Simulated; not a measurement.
## I(V) of Li(100) / 5 layers CaO / Li(100): under bias

unnamed code; plane-wave DFT, PBE, PAW files; density and current solved under bias between two reservoirs (Landauer), middle relaxed in a short slab, bulk layers laid on.

Bulk layers are now laid under and over the relaxed middle, so that the leads repeat exactly. The density is solved on a 6×6 mesh with one point along the slab's normal, since vacuum closes the cell; the transmission takes a finer 16×16 mesh, because tunnelling weighs small parts of the zone. The current is taken at 300 K, and the energy step of 0.036 eV resolves that Fermi function; the density is filled with the wider smearing of 0.1 eV, which the coarser mesh needs. The outer part of each lead acts as a reservoir.

Contents of input.yaml:

```yaml
crystal:
  lattice:
    - [3.51, 0.0, 0.0]
    - [0.0, 3.51, 0.0]
    - [0.0, 0.0, 70.430104704]
  atoms:
    - { symbol: Li, position: [0.5, 0.5, 0.099389317] }
    - { symbol: Li, position: [0.0, 0.0, 0.1243076386] }
    - { symbol: Li, position: [0.5, 0.5, 0.1492259602] }
    - { symbol: Li, position: [0.0, 0.0, 0.1741442818] }
    - { symbol: Li, position: [0.5, 0.5, 0.1990626034] }
    - { symbol: Li, position: [0.0, 0.0, 0.223980925] }
    - { symbol: Li, position: [0.5, 0.5, 0.2488992466] }
    - { symbol: Li, position: [0.0, 0.0, 0.2738175682] }
    - { symbol: Li, position: [0.5, 0.5, 0.2987358898] }
    - { symbol: Li, position: [0.0, 0.0, 0.3236542114] }
    - { symbol: Li, position: [0.5, 0.5, 0.3485725331] }
    - { symbol: Li, position: [0.0, 0.0, 0.3734908547] }
    - { symbol: Li, position: [0.5, 0.5, 0.3925432156] }
    - { symbol: Li, position: [0.0, 0.0, 0.4160221165] }
    - { symbol: O, position: [0.0, 0.0, 0.4431059069] }
    - { symbol: Ca, position: [0.5, 0.5, 0.4428672375] }
    - { symbol: O, position: [0.5, 0.5, 0.4760068803] }
    - { symbol: Ca, position: [0.0, 0.0, 0.476132385] }
    - { symbol: O, position: [0.0, 0.0, 0.5095356242] }
    - { symbol: Ca, position: [0.5, 0.5, 0.5095337945] }
    - { symbol: O, position: [0.5, 0.5, 0.5430471303] }
    - { symbol: Ca, position: [0.0, 0.0, 0.5429356154] }
    - { symbol: O, position: [0.0, 0.0, 0.5759376386] }
    - { symbol: Ca, position: [0.5, 0.5, 0.5761689685] }
    - { symbol: Li, position: [0.0, 0.0, 0.6029756455] }
    - { symbol: Li, position: [0.5, 0.5, 0.6265091453] }
    - { symbol: Li, position: [0.0, 0.0, 0.6514274669] }
    - { symbol: Li, position: [0.5, 0.5, 0.6763457886] }
    - { symbol: Li, position: [0.0, 0.0, 0.7012641102] }
    - { symbol: Li, position: [0.5, 0.5, 0.7261824318] }
    - { symbol: Li, position: [0.0, 0.0, 0.7511007534] }
    - { symbol: Li, position: [0.5, 0.5, 0.776019075] }
    - { symbol: Li, position: [0.0, 0.0, 0.8009373966] }
    - { symbol: Li, position: [0.5, 0.5, 0.8258557182] }
    - { symbol: Li, position: [0.0, 0.0, 0.8507740398] }
    - { symbol: Li, position: [0.5, 0.5, 0.8756923614] }
    - { symbol: Li, position: [0.0, 0.0, 0.900610683] }
kpoints:
  mp_grid: { grid: [6, 6, 1] }
hamiltonian:
  xc: pbe
scf:
  occupations: { method: fermi_dirac, width: 0.1 }
  max_iter: 80
output:
  current_voltage:
    leads: [[4, 6], [31, 33]]
    bias: [0.25, 0.5, 1.0]
    kmesh: [16, 16]
    de: 0.036
    electrode_ends: [13, 24]
  write_potential: true
  write_density: true
  volumetric_format: npy
  elf: true
```

Started as:

```
dft run input.yaml --threads 8 --pin off --max-ram 14336MiB --backend cpu --events-out ev --progress --plain --runs-dir out
```

Before running it: what should come out for the current through one cell against bias; and transmission per spin, zone mean against energy?

Where no state propagates through the middle region, electrons only tunnel, and the transmission drops by orders of magnitude.

ELF in the ca plane at fractional y = 0.000, with atoms of Li and O and Ca within 0.2 Å of it. It is the smooth field of the valence electrons, not physical close to the nuclei.

By hand: at 1 V the transmission averages 3.3e-4 per spin between −V/2 and V/2, so I ≈ G0 T V = 7.748×10⁻⁵ S × 3.3e-4 × 1 V = 2.6e-8 A, against 2.9e-8 A from the program's sum. The plain mean is rough: it gives the window sharp edges and knows nothing of levels between the steps.

This run has no spin polarisation although its electron count is odd.

This step gave:

| Item | Value |
| --- | --- |
| conductance at 0 V | 3.26e11 S/m² |
| conductance at 0 V per cell | 5.18e-4 G₀ |
| current at 0.25 V | 8.27e-9 A |
| voltage drop at 0.25 V | 0.2481 V |
| current at 0.5 V | 1.48e-8 A |
| voltage drop at 0.5 V | 0.4972 V |
| current at 1 V | 2.89e-8 A |
| voltage drop at 1 V | 0.9961 V |
| cell area | 12.32 Å² |
| I/V at the lowest positive bias, per cell | 4.27e-4 G₀ |

Cell area 12.320 Å². Table of current through one cell, I by bias:

| bias (V) | current through one cell, I (nA) |
| --- | --- |
| 0.000 | 0 |
| 0.250 | 8.27 |
| 0.500 | 14.8 |
| 1.000 | 28.9 |

Curves for up to five of the biases; the window between the two Fermi levels is ±V/2. Table of transmission per spin, zone mean by energy, zero at the mean Fermi level; read off at these points:

| energy (eV) | 0 V | 0.25 V | 0.5 V | 1 V |
| --- | --- | --- | --- | --- |
| -0.792 | - | - | - | 1.8e-4 |
| -0.720 | - | - | - | 1.7e-4 |
| -0.648 | - | - | - | 1.7e-4 |
| -0.540 | - | - | 1.7e-4 | 1.5e-4 |
| -0.468 | - | - | 1.7e-4 | 1.5e-4 |
| -0.396 | - | 1.6e-4 | 1.7e-4 | 1.7e-4 |
| -0.324 | - | 1.8e-4 | 1.7e-4 | 1.8e-4 |
| -0.252 | 2.0e-4 | 1.9e-4 | 1.7e-4 | 1.8e-4 |
| -0.144 | 2.4e-4 | 2.3e-4 | 2.1e-4 | 1.9e-4 |
| -0.072 | 3.2e-4 | 2.5e-4 | 2.2e-4 | 2.0e-4 |
| 0.000 | 5.1e-4 | 3.3e-4 | 2.9e-4 | 2.0e-4 |
| 0.072 | 7.0e-4 | 4.9e-4 | 3.2e-4 | 2.7e-4 |
| 0.144 | 9.4e-4 | 7.7e-4 | 4.8e-4 | 2.9e-4 |
| 0.252 | 0.00943 | 0.00228 | 8.9e-4 | 4.2e-4 |
| 0.324 | - | 0.00214 | 0.00122 | 4.7e-4 |
| 0.396 | - | 0.00376 | 0.00187 | 7.3e-4 |
| 0.468 | - | - | 0.00375 | 0.00120 |
| 0.540 | - | - | 0.00520 | 0.00182 |
| 0.648 | - | - | - | 0.00285 |
| 0.720 | - | - | - | 0.0106 |
| 0.792 | - | - | - | 0.0110 |

The open channels of the leads at 0 V, zone mean by energy, zero at the Fermi level:

| energy (eV) | channels left | channels right |
| --- | --- | --- |
| -0.288 | 1.11 | 1.11 |
| -0.252 | 1.08 | 1.08 |
| -0.216 | 1.11 | 1.11 |
| -0.180 | 1.14 | 1.14 |
| -0.144 | 1.14 | 1.14 |
| -0.108 | 1.16 | 1.16 |
| -0.072 | 1.16 | 1.16 |
| -0.036 | 1.19 | 1.18 |
| 0.000 | 1.16 | 1.18 |
| 0.036 | 1.22 | 1.19 |
| 0.072 | 1.22 | 1.22 |
| 0.108 | 1.22 | 1.22 |
| 0.144 | 1.22 | 1.22 |
| 0.180 | 1.22 | 1.22 |
| 0.216 | 1.29 | 1.25 |
| 0.252 | 1.30 | 1.29 |
| 0.288 | 1.29 | 1.33 |

The Hartree potential energy less that at 0 V, planar mean by z:

| z (Å) | 0.25 V (eV) | 0.5 V (eV) | 1 V (eV) |
| --- | --- | --- | --- |
| 0.0 | -0.00345 | -0.00809 | -0.0145 |
| 2.5 | 0.0593 | 0.118 | 0.236 |
| 5.0 | 0.116 | 0.230 | 0.460 |
| 7.5 | 0.123 | 0.244 | 0.488 |
| 10.0 | 0.123 | 0.245 | 0.489 |
| 12.5 | 0.123 | 0.245 | 0.488 |
| 15.0 | 0.123 | 0.245 | 0.489 |
| 17.5 | 0.123 | 0.244 | 0.487 |
| 20.0 | 0.123 | 0.245 | 0.489 |
| 22.5 | 0.122 | 0.244 | 0.486 |
| 25.0 | 0.121 | 0.243 | 0.484 |
| 27.5 | 0.119 | 0.243 | 0.484 |
| 30.0 | 0.113 | 0.230 | 0.460 |
| 32.5 | 0.0652 | 0.138 | 0.281 |
| 35.0 | 0.0129 | 0.0331 | 0.0730 |
| 37.5 | -0.0402 | -0.0764 | -0.148 |
| 40.0 | -0.0888 | -0.178 | -0.354 |
| 42.5 | -0.132 | -0.266 | -0.535 |
| 45.0 | -0.126 | -0.255 | -0.511 |
| 47.5 | -0.126 | -0.254 | -0.510 |
| 50.0 | -0.125 | -0.253 | -0.509 |
| 52.5 | -0.125 | -0.251 | -0.504 |
| 55.0 | -0.127 | -0.255 | -0.512 |
| 57.5 | -0.128 | -0.258 | -0.516 |
| 60.0 | -0.127 | -0.255 | -0.511 |
| 62.5 | -0.126 | -0.252 | -0.507 |
| 65.0 | -0.128 | -0.257 | -0.511 |
| 67.5 | -0.0764 | -0.154 | -0.306 |
| 70.0 | -0.0142 | -0.0297 | -0.0576 |

Valence density in the ca plane at fractional y = 0.000, with atoms of Li and O and Ca within 0.2 Å of it.

Ten steps, logarithmic in the rise over the least value, from '0' (0.0 e/Å³) to '9' (7.0 e/Å³), each cell a mean:
```
51000004884000027853589853489974368985358997
10000000220000001212356532257652245653235765
00000000000000000000123210013210012321002321
00000000000000000000001000000000000100000000
00000000000000000000000000000000000000000000
00000000000000000000111110001100011110000110
00000000000000000001244421135431124442113543
30000002552000015632478742478863257874247886
71000005995000039973699963589984369985358998
```
Columns run along c (16.0 Å, from fractional 0.33 to 0.56 of the cell), rows up along a (3.5 Å). Atoms in or near the plane, at fractional coordinates: Li at (0.37, 0.00), Li at (0.42, 0.00), O at (0.44, 0.00), Ca at (0.48, 0.00), O at (0.51, 0.00), Ca at (0.54, 0.00).

Electrostatic potential energy in the ca plane at fractional y = 0.000, with atoms of Li and O and Ca within 0.2 Å of it. With pseudopotentials it is smooth inside the atoms' cores, unlike the true potential.

Ten even steps from '0' (-53 eV) to '9' (5 eV), each cell a mean:
```
68999996447999974468831389720037983148962003
89999998778999998789987899863468998789986446
99999999999999999999999999988889999999998888
99999999999999999999999999999999999999999999
99999999999999999999999999999999999999999999
99999999999999999999999999998899999999999889
99999999999999999899999999876678999999987667
79999998668999986579963699741148995469973114
58999996336999974358720278610027972028861002
```
Columns run along c (16.0 Å, from fractional 0.33 to 0.56 of the cell; values clipped at the 3rd and 97th percentile), rows up along a (3.5 Å). Atoms in or near the plane, at fractional coordinates: Li at (0.37, 0.00), Li at (0.42, 0.00), O at (0.44, 0.00), Ca at (0.48, 0.00), O at (0.51, 0.00), Ca at (0.54, 0.00).

Values in units of 1e-1, 5 rows by 16 columns, each cell a mean:
```
7.4 4.2 7.5 3.9 7.7 5.3 6.2 7.4 3.1 3.1 5.0 2.3 4.8 2.6 5.2 2.7
1.6 1.8 4.5 1.6 1.7 1.0 3.0 4.0 1.6 4.3 6.5 4.9 3.1 5.6 6.2 3.9
0.3 0.5 0.9 0.4 0.3 0.3 0.7 0.8 2.3 7.1 6.7 5.9 6.4 6.6 6.3 6.4
3.3 2.6 6.3 2.3 3.5 2.1 4.4 5.7 1.4 2.7 6.2 4.1 1.6 4.7 6.0 2.5
7.8 4.5 6.7 4.3 8.0 5.9 6.3 6.9 4.1 4.5 4.6 2.1 7.3 2.3 4.9 3.9
```
Columns run along c (16.0 Å, from fractional 0.48 to 0.70 of the cell), rows up along a (3.5 Å). Atoms in or near the plane, at fractional coordinates: Ca at (0.48, 0.00), O at (0.51, 0.00), Ca at (0.54, 0.00), O at (0.58, 0.00), Li at (0.60, 0.00), Li at (0.65, 0.00), Li at (0.70, 0.00).

Measured cost of this study's runs, whether or not they are used above (cutoff 420 eV), all on 8 threads of Arm Neoverse V2, shared host:

| run | level | formula | atoms | k-mesh | wall time |
| --- | --- | --- | --- | --- | --- |
| relaxation of atoms | PBE+D3(BJ) | Li8Ca5O5 | 18 | 7×7×1 | 82 s |
| SCF and current under bias | PBE | Li27Ca5O5 | 37 | 6×6×1 | 10 min |

[Logs are printed without paths, hosts, clocks, repeated set-up lines and the standing remarks that a program may print on its own settings, such as how far it seeks lower states.]

[Hosts, paths, dates, database ids (printed as entryN), source tags and the programs' standing remarks are cut or masked in the printed files.]
